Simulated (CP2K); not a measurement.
# Inner-shell spectrum of cyclobutane, part 2 of 2

Wanted: line positions and strengths at the C K edge of cyclobutane.

CP2K 2026.2; core excitations of cyclobutane by linear-response TDDFT with core-valence separation.

So far. Step 4 (GW2X correction, C K edge): Against PBEh(45%) in aug-cc-pVDZ, the leading line moves by +5.92 eV, to 289.65 eV. Step 5 (Another functional, C K edge): Against PBEh(45%) in aug-cc-pVDZ, the leading line moves by +4.77 eV, to 288.50 eV; the strength of C1's goes from 0.0069 to 0.0126. The next line of C1 over the strength cut lies 0.26 eV higher, against 0.35.

## 6. GW2X on another functional, C K edge

Level of this step: core excitations by linear-response TDDFT with core-valence separation, all-electron GAPW, PBEh(60%), GW2X correction of the core level (CP2K).

Changed: functional from PBEh(45%) to PBEh(60%) and GW2X switched on. The orbitals of the earlier run with this functional and basis are copied in, so most of the SCF is skipped.

Input file run.inp:

```
&GLOBAL
  PROJECT mol
  RUN_TYPE ENERGY
  PRINT_LEVEL LOW
  PREFERRED_DIAG_LIBRARY SCALAPACK
&END GLOBAL
&FORCE_EVAL
  &DFT
    BASIS_SET_FILE_NAME EMSL_BASIS_SETS
    POTENTIAL_FILE_NAME POTENTIAL
    AUTO_BASIS RI_XAS MEDIUM
    CHARGE 0
    &MGRID
      CUTOFF 300
      REL_CUTOFF 50
      NGRIDS 5
    &END MGRID
    &QS
      METHOD GAPW
    &END QS
    &POISSON
      PERIODIC NONE
      PSOLVER WAVELET
    &END POISSON
    &SCF
      SCF_GUESS RESTART
      EPS_SCF 1.0E-07
      MAX_SCF 60
    &END SCF
    &XC
      &XC_FUNCTIONAL
        &HYB_GGA_XC_PBEH
          _BETA 0.60
        &END HYB_GGA_XC_PBEH
      &END XC_FUNCTIONAL
      &HF
        FRACTION 0.6
        &MEMORY
          MAX_MEMORY 3600
        &END MEMORY
      &END HF
    &END XC
    &XAS_TDP
      &DONOR_STATES
        DEFINE_EXCITED BY_INDEX
        ATOM_LIST 1
        STATE_TYPES 1s
        N_SEARCH 4
        LOCALIZE
      &END DONOR_STATES
      TAMM_DANCOFF T
      N_EXCITED 30
      GRID C 150 200
      &KERNEL
        RI_REGION 3
        &XC_FUNCTIONAL
          &HYB_GGA_XC_PBEH
            _BETA 0.60
          &END HYB_GGA_XC_PBEH
        &END XC_FUNCTIONAL
        &EXACT_EXCHANGE
          FRACTION 0.6
        &END EXACT_EXCHANGE
      &END KERNEL
      &GW2X
      &END GW2X
    &END XAS_TDP
    &LOCALIZE
    &END LOCALIZE
  &END DFT
  &SUBSYS
    &CELL
      ABC 12 12 12
      PERIODIC NONE
    &END CELL
    &TOPOLOGY
      &CENTER_COORDINATES
      &END CENTER_COORDINATES
    &END TOPOLOGY
    &COORD
      C     0.302608    0.882857   -0.565176
      C     1.045095   -0.286103    0.140434
      C    -0.314460   -0.717930    0.758642
      C    -1.032625    0.120295   -0.335948
      H     0.345792    1.803921    0.032093
      H     0.585828    1.124169   -1.597550
      H     1.411585   -1.026430   -0.583622
      H     1.863465   -0.034425    0.826845
      H    -0.537414   -1.791220    0.812994
      H    -0.457926   -0.282141    1.756838
      H    -1.297997   -0.496617   -1.205311
      H    -1.913949    0.703625   -0.040239
    &END COORD
    &KIND C
      BASIS_SET aug-cc-pVDZ
      POTENTIAL ALL
    &END KIND
    &KIND H
      BASIS_SET aug-cc-pVDZ
      POTENTIAL ALL
    &END KIND
  &END SUBSYS
&END FORCE_EVAL
```

The run is started by

```
> OMP_NUM_THREADS=2 cp2k.psmp -i run.inp -o run.out
```

Numbers of over 12 decimals in the logs are rounded to 6 here.

Output:

```text
 [... SCF ...]
 Total energy:                                              -157.085759
 [...]
  # Start of calculations for donor state of type 1s for atom   1 of kind C
    The following localized MO(s) have been associated with the donor state(s)
    based on the overlap with the components of a minimal STO basis:
                                             Spin   MO index     overlap(sum)
                                                1          4          0.99290
[...]
4                        0.000001
      Final GW2X shift for this donor MO (eV):   0.521950
    Calculations done:
    First singlet XAS excitation energy (eV):                289.022091
    Ionization potentials for XPS (GW2X):                    291.652178
  !===========================================================================!
  !     End of TDDFPT driven X-rays absorption spectroscopy calculations      !
  !===========================================================================!
 ENERGY| Total FORCE_EVAL ( QS ) energy [hartree]           -156.107360
```

Elapsed: 15 s, on 2 threads of Arm Neoverse V2, shared host; peak memory 1.5 GiB; 26 s of CPU time.

The closing ENERGY line (-156.107 Ha) differs from the SCF total energy (-157.086 Ha); it is printed after the GW2X step and isn't used here.

Against PBEh(45%) in aug-cc-pVDZ, the leading line moves by +5.29 eV, to 289.02 eV. The next line of C1 over the strength cut lies 0.26 eV higher, against 0.35.

| atom | GW2X shift (eV) | core ionisation energy (eV) | leading line (eV) | term value (eV) |
| --- | --- | --- | --- | --- |
| C1 | 0.52 | 291.65 | 289.02 | 2.63 |

## 7. Another basis, C K edge

Changed: basis from aug-cc-pVDZ to pc-1.

Input file run.inp:

```
&GLOBAL
  PROJECT mol
  RUN_TYPE ENERGY
  PRINT_LEVEL LOW
  PREFERRED_DIAG_LIBRARY SCALAPACK
&END GLOBAL
&FORCE_EVAL
  &DFT
    BASIS_SET_FILE_NAME EMSL_BASIS_SETS
    POTENTIAL_FILE_NAME POTENTIAL
    AUTO_BASIS RI_XAS MEDIUM
    CHARGE 0
    &MGRID
      CUTOFF 300
      REL_CUTOFF 50
      NGRIDS 5
    &END MGRID
    &QS
      METHOD GAPW
    &END QS
    &POISSON
      PERIODIC NONE
      PSOLVER WAVELET
    &END POISSON
    &SCF
      SCF_GUESS ATOMIC
      EPS_SCF 1.0E-07
      MAX_SCF 60
    &END SCF
    &XC
      &XC_FUNCTIONAL
        &HYB_GGA_XC_PBEH
          _BETA 0.45
        &END HYB_GGA_XC_PBEH
      &END XC_FUNCTIONAL
      &HF
        FRACTION 0.45
        &MEMORY
          MAX_MEMORY 3600
        &END MEMORY
      &END HF
    &END XC
    &XAS_TDP
      &DONOR_STATES
        DEFINE_EXCITED BY_INDEX
        ATOM_LIST 1
        STATE_TYPES 1s
        N_SEARCH 4
        LOCALIZE
      &END DONOR_STATES
      TAMM_DANCOFF T
      N_EXCITED 30
      GRID C 150 200
      &KERNEL
        RI_REGION 3
        &XC_FUNCTIONAL
          &HYB_GGA_XC_PBEH
            _BETA 0.45
          &END HYB_GGA_XC_PBEH
        &END XC_FUNCTIONAL
        &EXACT_EXCHANGE
          FRACTION 0.45
        &END EXACT_EXCHANGE
      &END KERNEL
    &END XAS_TDP
    &LOCALIZE
    &END LOCALIZE
  &END DFT
  &SUBSYS
    &CELL
      ABC 12 12 12
      PERIODIC NONE
    &END CELL
    &TOPOLOGY
      &CENTER_COORDINATES
      &END CENTER_COORDINATES
    &END TOPOLOGY
    &COORD
      C     0.302608    0.882857   -0.565176
      C     1.045095   -0.286103    0.140434
      C    -0.314460   -0.717930    0.758642
      C    -1.032625    0.120295   -0.335948
      H     0.345792    1.803921    0.032093
      H     0.585828    1.124169   -1.597550
      H     1.411585   -1.026430   -0.583622
      H     1.863465   -0.034425    0.826845
      H    -0.537414   -1.791220    0.812994
      H    -0.457926   -0.282141    1.756838
      H    -1.297997   -0.496617   -1.205311
      H    -1.913949    0.703625   -0.040239
    &END COORD
    &KIND C
      BASIS_SET pc-1
      POTENTIAL ALL
    &END KIND
    &KIND H
      BASIS_SET pc-1
      POTENTIAL ALL
    &END KIND
  &END SUBSYS
&END FORCE_EVAL
```

Output:

```text
 [... SCF ...]
 Total energy:                                              -157.008918
 [...]
  # Start of calculations for donor state of type 1s for atom   1 of kind C
    The following localized MO(s) have been associated with the donor state(s)
    based on the overlap with the components of a minimal STO basis:
                                             Spin   MO index     overlap(sum)
                                                1          4          0.99819
    The next best overlap for spin 1 is 0.00000 for MO with index    1
    Mulliken population analysis retricted to the associated MO(s) yields:
                                                  Spin  MO index     charge
                                                     1         4      0.999
    Calculations done:
    First singlet XAS excitation energy (eV):                284.236245
  !===========================================================================!
  !     End of TDDFPT driven X-rays absorption spectroscopy calculations      !
  !===========================================================================!
 ENERGY| Total FORCE_EVAL ( QS ) energy [hartree]           -157.008918
```

The job ended after 20 s (2 threads; peak memory 1.1 GiB; 32 s of CPU time).

Against PBEh(45%) in aug-cc-pVDZ, the leading line moves by +0.51 eV, to 284.24 eV; the strength of C1's goes from 0.0069 to 0.0165. The next line of C1 over the strength cut lies 0.13 eV higher, against 0.35.

| atom | energy (eV) | states | strength, one atom |
| --- | --- | --- | --- |
| C1 (bonded to 2 C and 2 H), 4 alike | 284.24 | 1 | 0.0165 |
|  | 284.37 | 1 | 0.0232 |
|  | 284.89 | 1 | 0.0305 |
|  | 285.52 | 1 | 0.0042 |

## 8. The C K edge level by level

| level | exact exchange (%) | C1 (eV) |
| --- | --- | --- |
| PBEh(45%) | 45 | 283.73 |
| PBEh(60%) | 60 | 288.50 |
| PBEh(45%) + GW2X | 45 | 289.65 |
| PBEh(60%) + GW2X | 60 | 289.02 |

Leading lines.

## 9. What came out

| Item | Value |
| --- | --- |
| C 1s ionisation energy, PBEh(45%) + GW2X | C1 291.53 eV |
| C K edge, leading lines, PBEh(45%) + GW2X | C1 289.65 eV |

**Reading.** With GW2X the ionisation energy of C1 follows the functional less (291.53 and 291.65 eV) than the term value does (1.88 and 2.63 eV). At the C K edge the leading line of C1 moves from 283.7 eV (PBEh(45%)) to 288.5 eV (PBEh(60%)); with GW2X it lies at 289.6 eV (PBEh(45%)) and 289.0 eV (PBEh(60%)). Lines are vertical, at one geometry, with no vibrational structure. GW2X ionisation energies and lines can be off by 1 to 2 eV either way, and a good line position may hide errors that cancel. These values hold no scalar relativity, about 0.1 eV for C 1s. Rydberg lines, and the discretised continuum above threshold, depend on the basis and the box.

[Banner, clock and machine lines of the logs are left out without a mark of their own.]

[Logs are printed without paths, hosts, clocks, repeated set-up lines and the standing remarks that a program may print on its own settings, such as how far it seeks lower states.]

[Hosts, paths, dates, database ids (printed as entryN), source tags and the programs' standing remarks are cut or masked in the printed files.]
